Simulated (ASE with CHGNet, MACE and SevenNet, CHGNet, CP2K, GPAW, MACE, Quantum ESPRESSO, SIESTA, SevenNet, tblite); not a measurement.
# Machine-learned potentials runs on H-capped Ge nanowire along [001] with a Si core (73 atoms)

Wanted: machine-learned potentials inputs and outputs for H-capped Ge nanowire along [001] with a Si core (73 atoms), checked against a plane-wave reference.

Method: the method is named at each step, in ASE with CHGNet, MACE and SevenNet.

## Step 1: The structure

The cell holds 73 atoms: 32 Ge, 13 Si and 28 H. Its edges and angles: a = 26.501 Å, b = 26.501 Å, c = 5.658 Å, α = 90.0°, β = 90.0°, γ = 90.0°. It derives from Ge (diamond-structure). Round section of size parameter 8.03 Å cut from diamond-structure Ge (a = 5.658 Å) along [001], 1 period, broken bonds capped with H, 12 Å of vacuum, Si core of radius 4.42 Å. Then every atom was moved at random, 0.05 Å r.m.s. a Cartesian component (hydrogen 0.6 of that). Regions: wire, 45 atoms (32 Ge and 13 Si); hydrogen, 28 atoms (28 H). Vacuum lies along a and b. The structure's axis is c.

The yardstick, on the same geometry:

| Property | Result |
| --- | --- |
| method | Kohn-Sham DFT, PBE, SSSP efficiency 1.3.0 pseudopotentials, plane waves (Quantum ESPRESSO 7.5); sssp-pbe-1.3.0-efficiency, cutoffs 60/480 Ry, Γ point |
| r.m.s. force component | 0.8437 eV/Å |
| longest force | 3.707 eV/Å |
| gap (highest filled to lowest empty level) | 1.62 eV |
| time | 56 min on 1 thread of Arm Neoverse V1, shared host |
| CPU time | 56 min |

## Step 2: CHGNet r2SCAN potential

Method: machine-learned interatomic potential CHGNet r2SCAN, trained on r2SCAN plane-wave data.

The input, run.py:

```python
import numpy as np
from ase.io import read
import mlip  # loads the published weights by name

atoms = read("structure.xyz")
atoms.calc = mlip.calc("chgnet-r2scan")
energy = atoms.get_potential_energy()
forces = atoms.get_forces()
print(f"energy {energy:.6f} eV")
print("forces (eV/A)")
for i, (a, f) in enumerate(zip(atoms, forces)):
    print(f"{i:4d} {a.symbol:2s} {f[0]:10.5f} {f[1]:10.5f} {f[2]:10.5f}")
```

The input, structure.xyz:

```xyz
73
Lattice="26.50091 0.00000 0.00000 0.00000 26.50091 0.00000 0.00000 0.00000 5.65800" Properties=species:S:1:pos:R:3 pbc="T T T"
Ge 9.23159 7.30869 2.86538
Ge 7.28351 9.09061 5.65591
Ge 9.17011 9.18257 1.42316
Ge 9.27505 11.16589 2.81463
Ge 7.34208 11.24646 4.16910
Ge 7.24614 13.26609 5.60493
Si 9.25942 13.31247 1.31696
Ge 9.24802 15.26558 2.81819
Ge 7.15922 15.31647 4.20474
Ge 7.28749 17.19856 5.61443
Ge 9.19688 17.19962 1.53909
Ge 9.41948 19.33400 2.84450
Ge 13.26662 7.20666 2.87409
Ge 11.21678 7.24243 4.20180
Ge 11.21227 9.11711 5.56453
Si 13.23932 9.21808 1.41931
Si 13.29392 11.24010 2.82702
Si 11.25388 11.25202 4.18613
Si 11.31112 13.20832 0.06111
Si 13.29100 13.27272 1.36618
Si 13.21468 15.28652 2.84761
Si 11.25361 15.23590 4.36588
Ge 11.26209 17.24017 5.58728
Si 13.23959 17.28230 1.38021
Ge 13.26901 19.28551 2.92915
Ge 11.24619 19.31227 4.25238
Ge 17.24414 7.27662 2.90866
Ge 15.31938 7.20109 4.16282
Ge 15.23246 9.34051 5.60657
Ge 17.19088 9.21702 1.41931
Ge 17.28707 11.29469 2.76093
Si 15.40445 11.27084 4.27021
Si 15.32866 13.27113 5.64685
Si 17.17365 13.23349 1.34383
Ge 17.27886 15.26240 2.76835
Si 15.21523 15.27327 4.29414
Ge 15.26505 17.15616 0.01307
Ge 17.22480 17.26322 1.54407
Ge 17.24255 19.18268 2.73751
Ge 15.23246 19.15433 4.21883
Ge 19.29372 9.18283 0.02308
Ge 19.31890 11.29469 4.31445
Ge 19.30565 13.26132 0.00730
Ge 19.19222 15.28095 4.33771
Ge 19.21024 17.22586 0.09568
H 8.01812 7.17671 3.74746
H 9.25253 5.95528 1.90516
H 6.04936 9.29758 0.88163
H 7.23369 7.96723 4.76155
H 5.98099 11.22287 3.36408
H 6.00060 13.22819 0.84949
H 6.04989 15.26479 3.29731
H 7.21726 18.49949 4.84738
H 5.97225 17.22745 0.88253
H 7.93305 19.18984 3.70045
H 9.23053 20.44625 1.96632
[... 13 atom lines left out ...]
H 20.53741 13.24515 0.85492
H 20.52628 15.23034 3.36142
H 20.46851 17.25342 0.84378
H 19.21952 18.48306 4.73631
```

Started as:

```bash
$ OMP_NUM_THREADS=1 python run.py > output.txt
```

What it wrote:

```text
CHGNet vr2scan initialized with 412,525 parameters
CHGNet will run on cpu
energy -646.170471 eV
forces (eV/A)
   0 Ge    0.49244   -0.76020   -0.65762
   1 Ge    0.09294    1.92147    0.68288
   2 Ge    0.25931   -0.08682   -0.15892
   3 Ge    0.08767    0.74598   -0.20913
   4 Ge   -0.31329   -0.17400    0.31087
   5 Ge    0.22356   -0.03219   -0.13647
   6 Si    0.05542   -0.46757    0.33234
   7 Ge    0.17800   -0.47829    0.39728
   8 Ge    1.75015   -0.08301    1.41636
   9 Ge   -0.43345   -0.31852    0.63681
  10 Ge    0.22898    0.56973   -0.48871
  11 Ge   -0.94956   -1.82128    1.45701
  12 Ge    0.05521    0.72639    0.15664
  13 Ge   -0.02257   -0.08533   -0.34202
  14 Ge    0.26870    0.75237    0.37036
  15 Si   -0.03176    0.16479   -0.03606
  16 Si    0.12680    0.13408    0.01299
  17 Si    0.27500   -0.13124    0.16916
  18 Si   -0.12089    0.08560   -0.30206
  19 Si    0.04619   -0.11613    0.46042
  20 Si    0.06180   -0.18206   -0.04545
  21 Si    0.10952   -0.27064   -0.62530
  22 Ge   -0.03487    0.10131    0.48707
  23 Si   -0.06124   -0.13373    0.32300
[...]
65 H     0.02785   -0.57537   -0.38247
  66 H     0.04164   -0.02891    0.01943
  67 H     0.25611   -0.57893   -0.26240
  68 H    -0.31307   -0.02842    0.25899
  69 H     0.42541    0.00952    0.29380
  70 H    -0.59355    0.03447    0.43309
  71 H     0.89001   -0.00103    0.54418
  72 H     0.22495   -0.73400    0.76926
```

Banners, paths, timers and routine set-up lines are dropped from the logs unmarked, and long logs keep their key lines alone; longer cuts are marked.

Against the reference:

| Property | Result |
| --- | --- |
| r.m.s. force component | 0.5012 eV/Å |
| r.m.s. difference of force components | 467.7 meV/Å |
| longest difference of force vectors | 1851 meV/Å |
| force difference over r.m.s. force | 55.43 % |
| slope of forces against the reference's | 0.5228 |
| correlation of force components | 0.88 |

Length of the force difference by element (eV/Å):

| element | atoms | mean | most |
| --- | --- | --- | --- |
| Ge | 32 | 1.1 | 1.9 |
| H | 28 | 0.33 | 0.66 |
| Si | 13 | 0.53 | 0.89 |

Local excerpt of 9 atoms (numbers count through the whole input) about Ge12, which bears the longest force; x, y, z are measured from there.

| atom | x | y | z | distance (Å) | bonds | Fx | Fy | Fz (eV/Å) |
| --- | --- | --- | --- | --- | --- | --- | --- | --- |
| Ge12 | 0.00 | 0.00 | 0.00 | 0.00 | 4 | -0.95 | -1.82 | 1.46 |
| H56 | -0.19 | 1.11 | -0.88 | 1.43 | 1 | -0.20 | 1.34 | -1.03 |
| H55 | -1.49 | -0.14 | 0.86 | 1.72 | 1 | 1.15 | 0.40 | -0.85 |
| Ge26 | 1.83 | -0.02 | 1.41 | 2.31 | 4 | 0.21 | -0.28 | -0.23 |
| Ge11 | -0.22 | -2.13 | -1.31 | 2.51 | 4 | 0.23 | 0.57 | -0.49 |
| H53 | -2.20 | -0.83 | 2.00 | 3.09 | 1 | -0.10 | 0.03 | 0.10 |
| H60 | 1.87 | 1.21 | 2.32 | 3.22 | 1 | -0.01 | 0.11 | 0.09 |
| Ge25 | 3.85 | -0.05 | 0.08 | 3.85 | 4 | 0.05 | -0.02 | -0.41 |
| Ge23 | 1.84 | -2.09 | 2.74 | 3.91 | 4 | -0.03 | 0.10 | 0.49 |

Atoms are counted from 1 here, from 0 in the log.

Forces lie 55 % from the reference's.

## Step 3: MACE MPA-0 medium potential

Method: machine-learned interatomic potential MACE MPA-0 medium, trained on PBE(+U) plane-wave data.

Changes to run.py since step 2:

```diff
@@ -5,3 +5,3 @@
 atoms = read("structure.xyz")
-atoms.calc = mlip.calc("chgnet-r2scan")
+atoms.calc = mlip.calc("mace-mpa-0-medium")
 energy = atoms.get_potential_energy()
```

structure.xyz is that of step 2.

What it wrote:

```text
energy -298.796672 eV
forces (eV/A)
   0 Ge    0.22845   -1.90810   -1.11851
   1 Ge   -0.37999    2.72980    0.41896
   2 Ge    1.07548    0.37125   -0.46536
   3 Ge    0.45384    1.17167   -1.06095
   4 Ge   -0.77201   -0.49699    1.13349
   5 Ge    0.62783    0.03377   -0.22441
   6 Si    0.12386   -0.62624    0.76571
   7 Ge    0.18511   -1.13199    0.76826
   8 Ge    2.09017   -1.06542    0.74709
   9 Ge   -0.83417    0.25128    1.66263
  10 Ge    0.82440    1.18596   -1.21334
  11 Ge   -2.50695   -2.00208    0.74953
  12 Ge   -0.00208    1.09956   -0.28636
  13 Ge    0.53534   -0.51914   -0.42630
  14 Ge    0.30151    1.78572    1.27890
  15 Si   -0.13517    0.17769   -0.25777
  16 Si    0.20632    0.19870   -0.03863
  17 Si    0.50590   -0.11663    0.54807
  18 Si   -0.34351    0.07070   -0.56479
  19 Si    0.26009   -0.18675    0.63216
  20 Si    0.06167   -0.15439   -0.07157
  21 Si    0.21471   -0.62509   -0.99983
  22 Ge   -0.26216    0.24747    1.09176
  23 Si   -0.05741   -0.10145    0.39278
[...]
65 H     0.04824   -0.48494   -0.12328
  66 H     0.25316   -0.04623    0.36492
  67 H     0.31156   -0.61167   -0.26508
  68 H     0.10785   -0.01009   -0.01586
  69 H     0.79352    0.05014    0.75319
  70 H    -0.53614    0.14766    0.41812
  71 H     1.16522   -0.05007    0.89415
  72 H     0.10467   -0.65340    0.81858
```

Against the reference:

- r.m.s. force component: 0.7699 eV/Å
- r.m.s. difference of force components: 144.4 meV/Å
- longest difference of force vectors: 506.7 meV/Å
- force difference over r.m.s. force: 17.12 %
- slope of forces against the reference's: 0.9017
- correlation of force components: 0.9881

Against the first run (55 %), the force difference from the reference is 17 %.

## Step 4: SevenNet l3i5 potential

Method: machine-learned interatomic potential SevenNet l3i5, trained on PBE(+U) plane-wave data.

Changes to run.py since step 3:

```diff
@@ -5,3 +5,3 @@
 atoms = read("structure.xyz")
-atoms.calc = mlip.calc("mace-mpa-0-medium")
+atoms.calc = mlip.calc("7net-l3i5")
 energy = atoms.get_potential_energy()
```

structure.xyz is that of step 3.

What it wrote:

```text
energy -300.237671 eV
forces (eV/A)
   0 Ge    0.29549   -1.97721   -1.46559
   1 Ge   -0.74881    2.49148    0.54489
   2 Ge    0.92996    0.37373   -0.37875
   3 Ge    0.49966    1.00185   -0.84176
   4 Ge   -1.06400   -0.62065    0.78505
   5 Ge    0.35646    0.03441   -0.10523
   6 Si    0.26907   -0.63910    0.41701
   7 Ge    0.39346   -0.92772    0.80094
   8 Ge    1.73654   -0.90937    0.52983
   9 Ge   -0.92630    0.30046    1.72948
  10 Ge    0.70502    1.00132   -1.01203
  11 Ge   -2.58596   -1.85950    0.62142
  12 Ge   -0.06806    0.85589   -0.43009
  13 Ge    0.50128   -0.88762   -0.08473
  14 Ge    0.18758    1.78415    1.06423
  15 Si   -0.07844    0.30447    0.15277
  16 Si    0.26487    0.13440   -0.04708
  17 Si    0.58710    0.07112    0.49687
  18 Si   -0.39410    0.07604   -0.64316
  19 Si    0.30056   -0.15253    0.68448
  20 Si    0.04248   -0.18904   -0.13958
  21 Si    0.24647   -0.78520   -1.06412
  22 Ge   -0.36649    0.22000    1.01767
  23 Si   -0.06305   -0.18670    0.78465
[...]
65 H     0.02957   -0.66618   -0.18417
  66 H     0.14834   -0.05220    0.28226
  67 H     0.14602   -0.63823   -0.36657
  68 H    -0.13406    0.03292    0.09728
  69 H     0.57912    0.06696    0.73402
  70 H    -0.72255    0.09660    0.45221
  71 H     1.12675    0.01060    0.85885
  72 H    -0.02909   -0.48040    0.57868
```

Numbers from this run, and their distance from the reference:

* r.m.s. force component: 0.7446 eV/Å
* r.m.s. difference of force components: 199.9 meV/Å
* longest difference of force vectors: 722.7 meV/Å
* force difference over r.m.s. force: 23.69 %
* slope of forces against the reference's: 0.8614
* correlation of force components: 0.976

Against the first run (55 %), the force difference from the reference is 24 %.

## Step 5: Side by side

Differences are against the plane-wave reference, forces as r.m.s. over components; share is that over the reference's r.m.s. force, slope the least-squares factor from reference forces to these. Total energies of different programs have different zeros and aren't compared.

| run | Δ force, r.m.s. (meV/Å) | share (%) | slope | cores | CPU time | memory (GiB) |
| --- | --- | --- | --- | --- | --- | --- |
| reference | - | - | - | 1 | 56 min | 13 |
| CHGNet r2SCAN potential | 468 | 55.4 | 0.523 | 1 | - | - |
| MACE MPA-0 medium potential | 144 | 17.1 | 0.902 | 1 | - | - |
| SevenNet l3i5 potential | 200 | 23.7 | 0.861 | 1 | - | - |

CPU time is summed over cores on a shared host, where runs went side by side, so it is rough. Memory under MPI is the largest rank's times the ranks.

## Step 6: Summary of results

* nearest in forces: MACE MPA-0 medium potential, 17 %

Machine-learned potentials differ by 17 % (MACE MPA-0 medium potential) to 55 % (CHGNet r2SCAN potential); they were trained on other programs' data, some at another functional. Machine-learned potentials mimic data converged in k, so the reference's own k-point error enters their differences. The cell is under 6 Å thick along one periodic direction, so every atom has periodic images of itself close by, which move with it and show among its neighbours and in g(r). The electronic-structure runs sample only Γ, in a cell whose periodic width is 6 Å.

[Also dropped from logs without a mark: logging warnings of Python, and SIESTA's first energy breakdown and zero terms.]

[Logs are printed without paths, hosts, clocks, repeated set-up lines and the standing remarks that a program may print on its own settings, such as how far it seeks lower states.]

[Hosts, paths, dates, database ids (printed as entryN), source tags and the programs' standing remarks are cut or masked in the printed files.]
